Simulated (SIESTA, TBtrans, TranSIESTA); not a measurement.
# K chain with an F atom on top of one atom (relaxed at zero bias, lead layers held): electron transport, part 2 of 5

Wanted: T(E) and the current-voltage curve of K chain with an F atom on top of one atom (relaxed at zero bias, lead layers held). The current runs along the third cell vector; the first and last atoms are layers of the leads.

SIESTA 5.4.2, TranSIESTA 5.4.2 and TBtrans 5.4.2; PBE, numerical atomic orbitals (DZP), PseudoDojo norm-conserving files converted to PSML; Green functions with half-infinite leads (the session's first sound run).

So far. Step 2 (Relaxing the channel): The path lists 22 of the run's 23 geometries; the energy of the last one is missing from the table. From the first geometry to the last the energy changes by -0.0188 eV. Step 3 (The electrode): SIESTA lists orbital radii in bohr. The longest on the lead's atoms, 10.01 bohr, is 5.30 Å, so two such orbitals overlap up to 10.60 Å; the nearest atoms of layers two apart are 12.30 Å apart.

## (4) Self-consistent junction, 0 V

This step: PBE, numerical atomic orbitals (DZP), PseudoDojo norm-conserving files converted to PSML; open system by non-equilibrium Green functions (TranSIESTA 5.4.2).

System of this step: K chain with an F atom on top of one atom as built, then relaxed. The cell holds 10 atoms: 9 K and 1 F. Its edges and angles: a = 9.000 Å, b = 9.000 Å, c = 36.900 Å, α = 90.0°, β = 90.0°, γ = 90.0°. Regions: left electrode layer, 2 atoms (2 K); scattering region, 6 atoms (5 K and 1 F); right electrode layer, 2 atoms (2 K). Vacuum lies along a and b. The structure's axis is c.

The scattering region is made self-consistent with the leads attached; the density comes from a contour in the complex plane, and the charge is free to flow in or out.

DEV.fdf reads:

```
SystemLabel DEV
NumberOfAtoms 10
NumberOfSpecies 2
%block ChemicalSpeciesLabel
  1 19 K
  2 9 F
%endblock ChemicalSpeciesLabel
LatticeConstant 1.0 Ang
%block LatticeVectors
  9.000000 0.000000 0.000000
  0.000000 9.000000 0.000000
  0.000000 0.000000 36.900000
%endblock LatticeVectors
AtomicCoordinatesFormat Ang
%block AtomicCoordinatesAndAtomicSpecies
  4.500000 4.500000 2.050000 1
  4.500000 4.500000 6.150000 1
  4.533087 4.500000 10.346603 1
  4.341826 4.500000 14.412952 1
  4.574560 4.500002 18.450846 1
  6.832119 4.499990 18.447337 2
  4.341561 4.500000 22.487109 1
  4.533239 4.500000 26.552769 1
  4.500000 4.500000 30.750000 1
  4.500000 4.500000 34.850000 1
%endblock AtomicCoordinatesAndAtomicSpecies
XC.Functional GGA
XC.Authors PBE
PAO.BasisSize DZP
PAO.EnergyShift 0.01 Ry
PAO.SplitNorm 0.15
Mesh.Cutoff 300 Ry
ElectronicTemperature 300 K
Spin non-polarized
MaxSCFIterations 200
SCF.MustConverge true
SCF.DM.Tolerance 0.002
SCF.H.Tolerance 0.03 eV
TS.SCF.DM.Tolerance 0.0001
TS.SCF.H.Tolerance 2.205e-04 Ry
SCF.Mixer.Method Pulay
SCF.Mixer.Weight 0.1
SCF.Mixer.History 10
WriteMullikenPop 1
%block kgrid.MonkhorstPack
  1 0 0 0.0
  0 1 0 0.0
  0 0 5 0.0
%endblock kgrid.MonkhorstPack
%block TS.Elecs
  Left
  Right
%endblock TS.Elecs
%block TS.Elec.Left
  HS ELEC.TSHS
  DM-init bulk
  chemical-potential Left
  semi-inf-direction -A3
  electrode-position 1
  bulk true
  Eta 0.0001 eV
  Out-of-core true
  tbt.Out-of-core false
%endblock TS.Elec.Left
%block TS.Elec.Right
  HS ELEC.TSHS
  DM-init bulk
  chemical-potential Right
  semi-inf-direction +A3
  electrode-position end -1
  bulk true
  Eta 0.0001 eV
  Out-of-core true
  tbt.Out-of-core false
%endblock TS.Elec.Right
%block TS.ChemPots
  Left
  Right
%endblock TS.ChemPots
%block TS.ChemPot.Left
  mu V/2
  contour.eq
    begin
      C-Left
      T-Left
    end
%endblock TS.ChemPot.Left
%block TS.Contour.C-Left
  part circle
  from -60.0 eV + V/2 to -10 kT + V/2
  points 40
  method g-legendre
%endblock TS.Contour.C-Left
%block TS.Contour.T-Left
  part tail
  from prev to inf
  points 10
  method g-fermi
%endblock TS.Contour.T-Left
%block TS.ChemPot.Right
  mu -V/2
  contour.eq
    begin
      C-Right
      T-Right
    end
%endblock TS.ChemPot.Right
%block TS.Contour.C-Right
  part circle
  from -60.0 eV - V/2 to -10 kT - V/2
  points 40
  method g-legendre
%endblock TS.Contour.C-Right
%block TS.Contour.T-Right
  part tail
  from prev to inf
  points 10
  method g-fermi
%endblock TS.Contour.T-Right
TS.Elecs.Neglect.Principal true
TS.Contours.Eq.Pole 2.5 eV
%block TS.Contours.nEq
  neq
%endblock TS.Contours.nEq
%block TS.Contour.nEq.neq
  part line
  from -|V|/2 - 5 kT to |V|/2 + 5 kT
  delta 0.02 eV
  method mid-rule
%endblock TS.Contour.nEq.neq
SaveElectrostaticPotential true
DM.UseSaveDM true
SolutionMethod transiesta
TS.Voltage 0 eV
TS.SCF.dQ.Converge false
TS.Contours.nEq.Eta 0.005 eV
```

Started as:

```bash
> OMP_NUM_THREADS=1 mpirun -n 4 siesta DEV.fdf > main.scf0.out
```

The log of the run:

```text
[set-up: chosen lines alone; mixer, timer, moment and ruler lines and repeats of a warning are left out throughout]
                           *  WELCOME TO SIESTA  *
reinit: Reading from file DEV.fdf
reinit: System Label: DEV
Semicore shell(s) with  8 electrons included in the valence for K
# WARNING: This information might be incomplete!
siesta: System type = bulk
initatomlists: Number of atoms, orbitals, and projectors:     10    94   175
redata: Spin configuration                          = none
redata: Mesh Cutoff                                 =   300.0000 Ry
redata: Max. number of SCF Iter                     =      200
Total number of electrons:    88.000000
siesta: k-grid: Number of k-points = 3
ts: Voltage                                         =    0.0000 Volts
ts: Electronic temperature                          =  300.000000 K
ts: Solution method                                 =    BTD
ts:           >> Electrodes <<
ts: >> Left
ts:   Semi-infinite direction for electrode         = negative wrt. E3
ts:   Chemical shift                                =    0.000000 eV
ts:   Electronic temperature                        =  300.000000 K
ts:   Bulk H, S in electrode region                 =    T
ts: >> Right
ts:   Semi-infinite direction for electrode         = positive wrt. E3
ts:   Chemical shift                                =    0.000000 eV
ts:   Electronic temperature                        =  300.000000 K
ts:   Bulk H, S in electrode region                 =    T
ts:            >> Residual contour <<
ts:    Number of poles                              =   16
ts:          >> Equilibrium contour <<
 Left principal cell is perfect!
 Right principal cell is perfect!
Attempting to read DM, EDM from TSDE file... Failed...
Attempting to read DM from file... Failed...
transiesta: Initialization run using siesta
InitMesh: MESH = 96 x 96 x 400 = 3686400
InitMesh: Mesh cutoff (required, used) =   300.000   314.456 Ry
[...]
iscf     Eharris(eV)        E_KS(eV)     FreeEng(eV)     dDmax    Ef(eV) dHmax(eV)
   scf:    1    -8011.918087    -8014.671518    -8014.686899  0.768963 -2.251569 22.789988
   scf:    2    -8012.706212    -8015.844610    -8015.854065  0.277343 -1.990619  7.883889
   scf:    3    -8015.592401    -8017.053851    -8017.065770  0.226191 -2.279599 14.693678
   scf:    4    -8016.832703    -8018.346194    -8018.353954  0.372204 -2.296344  4.856064
   scf:    5    -8018.275512    -8018.694570    -8018.704201  0.142919 -2.255739  3.240770
   scf:    6    -7330.730958    -7789.348091    -7789.365324  2.751793 -1.555823132.007557
   scf:    7    -8010.151015    -7910.918851    -7910.975316  0.797565 -1.857952 90.607873
   scf:    8    -7967.936626    -7940.608890    -7940.679281  0.547635 -1.935086 77.202361
   scf:    9    -8026.466896    -8018.782514    -8018.792452  1.503165 -2.302538  2.902395
   scf:   10    -8018.631971    -8018.826190    -8018.837476  0.061021 -2.327700  2.164914
   scf:   11    -8018.845117    -8018.835902    -8018.847217  0.003838 -2.325025  1.934957
   scf:   12    -8018.850541    -8018.843427    -8018.854909  0.003600 -2.318139  1.734368
   scf:   13    -8018.810907    -8018.827836    -8018.839406  0.005701 -2.319475  2.126591
   scf:   14    -8018.835119    -8018.831510    -8018.843017  0.001268 -2.318408  2.046887
   scf:   15    -8018.833643    -8018.832581    -8018.844036  0.000705 -2.317475  2.025914
   scf:   16    -8018.835553    -8018.834073    -8018.845487  0.001196 -2.316290  1.992145
   scf:   17    -8018.834292    -8018.834183    -8018.845600  0.000036 -2.316311  1.989185
   scf:   18    -8018.842488    -8018.838499    -8018.849711  0.004531 -2.314417  1.886213
   scf:   19    -8018.891091    -8018.870855    -8018.881563  0.016203 -2.309436  0.708335
   scf:   20    -8018.876330    -8018.876458    -8018.887048  0.011026 -2.306705  0.077859
   scf:   21    -8018.876389    -8018.876475    -8018.887132  0.001339 -2.306367  0.028587
SCF Convergence by DM+H criterion
max |DM_out - DM_in|         :     0.0013391513
max |H_out - H_in|      (eV) :     0.0285865177
SCF cycle converged after 21 iterations
[...]
*  WELCOME TO TRANSIESTA  *
[...]
transiesta: Initializing bulk DM in electrodes.
[...]
transiesta: Charge distribution, target =     88.00000
Total charge                  [Q]  :     87.96147
Device                        [D]  :     51.75816
Left                          [E1] :    17.72939
Left                 / device [C1] :     0.23700
Right                         [E2] :    17.72939
Right                / device [C2] :     0.23691
Other                         [O]  :      0.27061
Excess charge                [dQ]  : -3.85338E-02
ts-q:         D        E1        C1        E2        C2         dQ
ts-q:    51.597    17.729     0.210    17.729     0.210 -0.254E+00
[...]
iscf     Eharris(eV)        E_KS(eV)     FreeEng(eV)     dDmax    Ef(eV) dHmax(eV)
ts-scf:    1    -9594.069788    -9594.904609    -9594.904609  0.084627 -2.306367  0.474264
ts-q:    51.620    17.729     0.243    17.729     0.243 -0.166E+00
ts-scf:    2    -9595.824045    -9595.370169    -9595.370169  0.034393 -2.306367  0.384533
ts-q:    51.684    17.729     0.249    17.729     0.249 -0.880E-01
ts-scf:    3    -9595.832862    -9595.604226    -9595.604226  0.014102 -2.306367  0.107187
ts-q:    51.697    17.729     0.256    17.729     0.256 -0.616E-01
ts-scf:    4    -9595.828697    -9595.717159    -9595.717159  0.007542 -2.306367  0.048996
ts-q:    51.704    17.729     0.260    17.729     0.260 -0.467E-01
ts-scf:    5    -9595.853403    -9595.785673    -9595.785673  0.005048 -2.306367  0.038388
ts-q:    51.698    17.729     0.259    17.729     0.259 -0.546E-01
ts-scf:    6    -9595.724725    -9595.755073    -9595.755073  0.003031 -2.306367  0.028316
ts-q:    51.697    17.729     0.259    17.729     0.259 -0.557E-01
ts-scf:    7    -9595.747646    -9595.751345    -9595.751345  0.000553 -2.306367  0.015491
ts-q:    51.699    17.729     0.260    17.729     0.260 -0.514E-01
ts-scf:    8    -9595.782594    -9595.767082    -9595.767082  0.002232 -2.306367  0.025657
ts-q:    51.696    17.729     0.258    17.729     0.258 -0.592E-01
ts-scf:    9    -9595.687215    -9595.727082    -9595.727082  0.002888 -2.306367  0.023040
ts-q:    51.698    17.729     0.259    17.729     0.259 -0.559E-01
ts-scf:   10    -9595.753301    -9595.740264    -9595.740264  0.001347 -2.306367  0.004157
ts-q:    51.697    17.729     0.259    17.729     0.259 -0.559E-01
ts-scf:   11    -9595.745469    -9595.742868    -9595.742868  0.000285 -2.306367  0.003428
ts-q:    51.698    17.729     0.259    17.729     0.259 -0.554E-01
ts-scf:   12    -9595.744394    -9595.743638    -9595.743638  0.000144 -2.306367  0.000207
ts-q:    51.698    17.729     0.259    17.729     0.259 -0.554E-01
ts-scf:   13    -9595.743660    -9595.743649    -9595.743649  0.000004 -2.306367  0.000307
SCF Convergence by DM+H criterion
max |DM_out - DM_in|         :     0.0000035506
max |H_out - H_in|      (eV) :     0.0003070183
     Q(TS) - Q(dev)          :    -0.0554494108
SCF cycle converged after 13 iterations
[...]
siesta: E_KS(eV) =            -8018.8353
[...]
Max    0.152245    constrained
[...]
Max    0.152245    constrained
[...]
transiesta: Charge distribution, target =     88.00000
Total charge                  [Q]  :     87.94455
Device                        [D]  :     51.69752
Left                          [E1] :    17.72939
Left                 / device [C1] :     0.25880
Right                         [E2] :    17.72939
Right                / device [C2] :     0.25883
Other                         [O]  :      0.27061
Excess charge                [dQ]  : -5.54494E-02
[...]
siesta: Final energy (eV):
siesta:  Band Struct. =   -1689.450566
siesta:       Kinetic =    2967.783195
siesta:       Hartree =    4798.513178
siesta:         Edftu =       0.000000
siesta:       Eso     =       0.000000
siesta:    Ext. field =       0.000000
siesta:         Exch. =   -1595.083750
siesta:         Corr. =    -113.179474
siesta:     Bulk bias =       0.000000
siesta:   Exch.-corr. =   -1708.263224
siesta:  Ion-electron =  -12650.176304
siesta:       Ion-ion =   -1426.692187
siesta:       Ekinion =       0.000000
siesta: D3 dispersion =       0.000000
siesta:         Total =   -8018.835343
ts:         E-dN  =       0.000000
ts:     Band Stru =    -962.873841
ts:       Kinetic =    1848.337763
ts:      Ion-elec =  -13107.639179
ts:         Total =   -9595.743649
siesta:         Fermi =      -2.306367
siesta: Atomic forces (eV/Ang):
siesta:      1    0.000128    0.000000    0.006314
siesta:      2   -0.001247    0.000000   -0.137942
siesta:      3    0.006128   -0.000000    0.151517
siesta:      4    0.001644   -0.000000   -0.007635
siesta:      5   -0.027905    0.000000    0.000430
siesta:      6    0.017885   -0.000001   -0.001851
siesta:      7    0.000583   -0.000000    0.008644
siesta:      8    0.006182   -0.000000   -0.152245
siesta:      9   -0.001260    0.000000    0.138962
siesta:     10    0.000128    0.000000   -0.006354
siesta: ----------------------------------------
siesta:    Tot    0.002268   -0.000001   -0.000161
[...]
WARNING: BASIS_ENTHALPY and BASIS_HARRIS_ENTHALPY files are deprecated. They will be removed in future releases.
[...]
Mulliken Atomic Populations:
Atom #   charge [q] valence [e]  Species
     1     0.000044    8.999956  K
     2     0.005856    8.994144  K
     3    -0.003417    9.003417  K
     4     0.160259    8.839741  K
     5     0.323076    8.676924  K
     6    -0.592613    7.592613  F
     7     0.159645    8.840355  K
     8    -0.003290    9.003290  K
     9     0.005843    8.994157  K
    10     0.000045    8.999955  K
--------------------
 Total     0.055449
dhscf: Vacuum level (max, mean) =    0.728708    0.061300 eV
[...]
Job completed
Job completed
```

It took 37 s on 4 MPI ranks of Arm Neoverse V2, shared host; peak memory 1.3 GiB.

This step gave:

| Item | Value |
| --- | --- |
| orbitals | 94 |
| excess charge of the open region | -0.0554 e |

The open region is not held to a fixed charge; it ends 0.055 electron under neutrality, which can shift levels.

## (5) Transmission at zero bias

This step: PBE, numerical atomic orbitals (DZP), PseudoDojo norm-conserving files converted to PSML; open system by non-equilibrium Green functions (TBtrans 5.4.2).

T(E) comes from the Green function of the saved Hamiltonian with both leads attached, energy by energy.

TBT.fdf reads:

```
TS.Voltage 0 eV
%block TBT.k
  1 0 0 0.0
  0 1 0 0.0
  0 0 1 0.0
%endblock TBT.k
%block TBT.Contour.line
  from -2.0125 eV to 2.0125 eV
  delta 0.025 eV
  method mid-rule
%endblock TBT.Contour.line
TBT.T.Bulk true
TBT.DOS.Gf true
TBT.T.Eig 3
TBT.Elecs.Eta 0.0001 eV
TBT.DOS.A true
TBT.Current.Orb true
%include DEV.fdf
```

Started as:

```bash
> OMP_NUM_THREADS=1 mpirun -n 4 tbtrans TBT.fdf > main.tbt0.out
```

The log of the run:

```text
[set-up: chosen lines alone; mixer, timer, moment and ruler lines and repeats of a warning are left out throughout]
                           *  WELCOME TO TBtrans  *
reinit: Reading from file TBT.fdf
reinit: System Label: DEV
tbt: Number of transport k-points = 1
tbt: Electronic temperature (reference)             =  300.0000 K
tbt: No applied bias
tbt:           >> Electrodes <<
tbt: >> Left
tbt:   Chemical shift                               =    0.000000 eV
tbt:   Electronic temperature                       =  300.000000 K
tbt:   Electrode self-energy imaginary Eta          =  0.1000E-03 eV
tbt: >> Right
tbt:   Chemical shift                               =    0.000000 eV
tbt:   Electronic temperature                       =  300.000000 K
tbt:   Electrode self-energy imaginary Eta          =  0.1000E-03 eV
ts:              >> TBtrans contour <<
 Left principal cell is perfect!
 Right principal cell is perfect!
Region (6): [A]-device
  [ 3 -- 8 ]
  [ 1 -- 2 ]
  [ 3 -- 4 ]
  [ 9 -- 10 ]
  [ 7 -- 8 ]
Region (3): [TRI] device region
tbt: [memory] sum of electrode and sparse: 216.227 kB
tbt: Estimated file size of DEV.TBT.nc: 1.876 MB
[...]
Currents (ensure entire Fermi function window):
Left -> Right, V [V] / I [A]:  0.00000     V /  0.00000     A
Left -> Right, V [V] / P [W]:  0.00000     V /  0.00000     W
```

Run time: 0.66 s. Hardware: 4 MPI ranks; peak memory 0.18 GiB.

Numbers from this step:

```
transmission at the Fermi level : 0.5740
open channels of the lead       : 0.9996
conductance                     : 0.5656 G₀
thermopower                     : -8.451 μV/K
```

One spin; set to 0 where a lead has no channel. The transmission by energy, zero at the Fermi level:

```tsv
energy (eV)	transmission
-2.000	0
-1.900	0
-1.800	0
-1.700	0
-1.600	0
-1.500	0
-1.400	0
-1.300	0
-1.200	0
-1.100	0
-1.000	0
-0.900	0
-0.800	0
-0.700	0
-0.600	0.0133
-0.500	0.0274
-0.400	0.0611
-0.300	0.143
-0.200	0.298
-0.100	0.471
0.000	0.574
0.100	0.604
0.200	0.605
0.300	0.614
0.400	0.646
0.500	0.707
0.600	0.792
0.700	0.882
0.800	0.955
0.900	0.993
0.975	1.000
1.000	0.999
1.100	0.987
1.200	0.969
1.300	0.950
1.400	0.923
1.500	0.862
1.600	0.451
1.700	0.0549
1.800	0.0773
1.900	0.144
2.000	0.232
```

Mulliken DOS an atom, one spin over height of the atomic layer and energy from the Fermi level.

log10 of the mean of each cell in states/eV; the least values stand at a floor. Values, 12 rows by 5 columns:
```
 0.2  0.1 -1.0  0.1  0.2
 0.0 -0.2 -1.0 -0.2  0.0
-0.6 -0.5 -0.9 -0.5 -0.6
-0.5 -0.5 -0.7 -0.5 -0.5
-0.5 -0.5 -0.7 -0.5 -0.5
-0.7 -0.3 -0.7 -0.3 -0.7
-0.4 -0.1 -0.8 -0.1 -0.4
-0.1 -0.4 -1.3 -0.4 -0.1
-4.0 -4.7 -3.1 -4.7 -4.0
-4.4 -4.2 -2.5 -4.2 -4.4
-4.5 -5.5 -4.4 -5.5 -4.5
-4.5 -5.5 -5.0 -5.5 -4.5
```
Columns: height of the atomic layer (Å) from 10.3 to 26.6; rows upwards: energy from the Fermi level (eV) from -2 to 2.

One spin. Table of open channels of the lead by energy, zero at the Fermi level:

```tsv
energy (eV)	open channels of the lead
-0.700	1.8e-7
-0.600	0.999
-0.500	0.999
-0.400	0.999
-0.300	0.999
-0.200	0.999
-0.100	1.000
0.000	1.000
0.100	1.000
0.200	1.000
0.300	1.000
0.400	1.000
0.500	1.000
0.600	1.000
0.700	1.000
0.800	1.000
0.900	1.000
1.000	1.000
1.100	1.000
1.200	1.000
1.300	1.000
1.400	1.000
1.500	1.000
1.600	3.00
1.700	2.00
1.800	2.00
1.900	2.00
2.000	2.00
```

Eigenchannel transmission against energy, zero at the Fermi level:

```tsv
energy (eV)	channel 1	channel 2	channel 3
-2.000	1.2e-10	1.5e-18	6.5e-19
-1.900	1.2e-10	1.3e-18	1.3e-18
-1.800	1.2e-10	1.3e-18	1.3e-18
-1.700	1.2e-10	1.3e-18	1.1e-18
-1.600	1.3e-10	2.0e-18	2.2e-19
-1.500	1.3e-10	2.4e-18	1.5e-18
-1.400	1.4e-10	6.9e-18	8.7e-19
-1.300	1.5e-10	4.4e-17	8.7e-19
-1.200	1.7e-10	2.8e-15	1.7e-18
-1.100	2.3e-11	3.0e-13	1.7e-18
-1.000	1.2e-10	9.9e-15	6.3e-18
-0.900	1.4e-10	4.7e-14	4.3e-19
-0.800	1.6e-10	7.2e-13	4.3e-19
-0.700	1.6e-10	8.1e-11	4.3e-18
-0.600	0.0133	1.4e-10	9.3e-18
-0.500	0.0274	1.3e-10	8.7e-18
-0.400	0.0611	1.3e-10	1.0e-17
-0.300	0.143	1.3e-10	8.4e-17
-0.200	0.298	1.3e-10	3.4e-17
-0.100	0.471	1.3e-10	9.4e-17
0.000	0.574	1.3e-10	9.2e-17
0.100	0.604	1.3e-10	1.4e-16
0.200	0.605	1.3e-10	3.0e-17
0.300	0.614	1.3e-10	1.8e-16
0.400	0.646	1.3e-10	8.2e-17
0.500	0.707	1.3e-10	1.4e-16
0.600	0.792	1.3e-10	3.3e-16
0.700	0.882	1.3e-10	4.6e-17
0.800	0.955	1.3e-10	1.5e-16
0.900	0.993	1.3e-10	1.2e-16
1.000	0.999	1.3e-10	1.5e-16
1.100	0.987	1.3e-10	4.0e-16
1.200	0.969	1.3e-10	8.1e-16
1.300	0.950	1.3e-10	8.4e-15
1.400	0.923	1.3e-10	2.0e-13
1.500	0.862	1.3e-10	3.6e-11
1.600	0.446	0.00441	4.6e-4
1.700	0.0339	0.0210	3.9e-8
1.800	0.0604	0.0169	3.3e-8
1.900	0.130	0.0149	6.9e-8
2.000	0.215	0.0170	4.5e-7
```

The conductance is 0.566 G0. At the Fermi level one eigenchannel carries it, with T = 0.57. By hand: With G0 = 2e²/h = 77.48 µS, G = 0.566 × 77.48 µS = 43.8 µS, a resistance of 22.8 kΩ. Mott's formula S = −(π²k²T/3e) d ln T/dE has the factor 7.33 µV/K × eV at 300 K; T(−0.05 eV) = 0.5339 and T(+0.05 eV) = 0.5953 give a slope of 1.09 per eV and S ≈ -7.97 µV/K, against -8.45 from the full integral. The shot noise follows from the channels: F = ΣT(1 − T)/ΣT = 0.245 / 0.574 = 0.43.

(Part 2 of 5 ends here.)

[Logs are printed without paths, hosts, clocks, repeated set-up lines and the standing remarks that a program may print on its own settings, such as how far it seeks lower states.]

[Hosts, paths, dates, database ids (printed as entryN), source tags and the programs' standing remarks are cut or masked in the printed files.]

[The hand estimate by Mott's formula is printed only where it lies within 25 % of the full integral.]
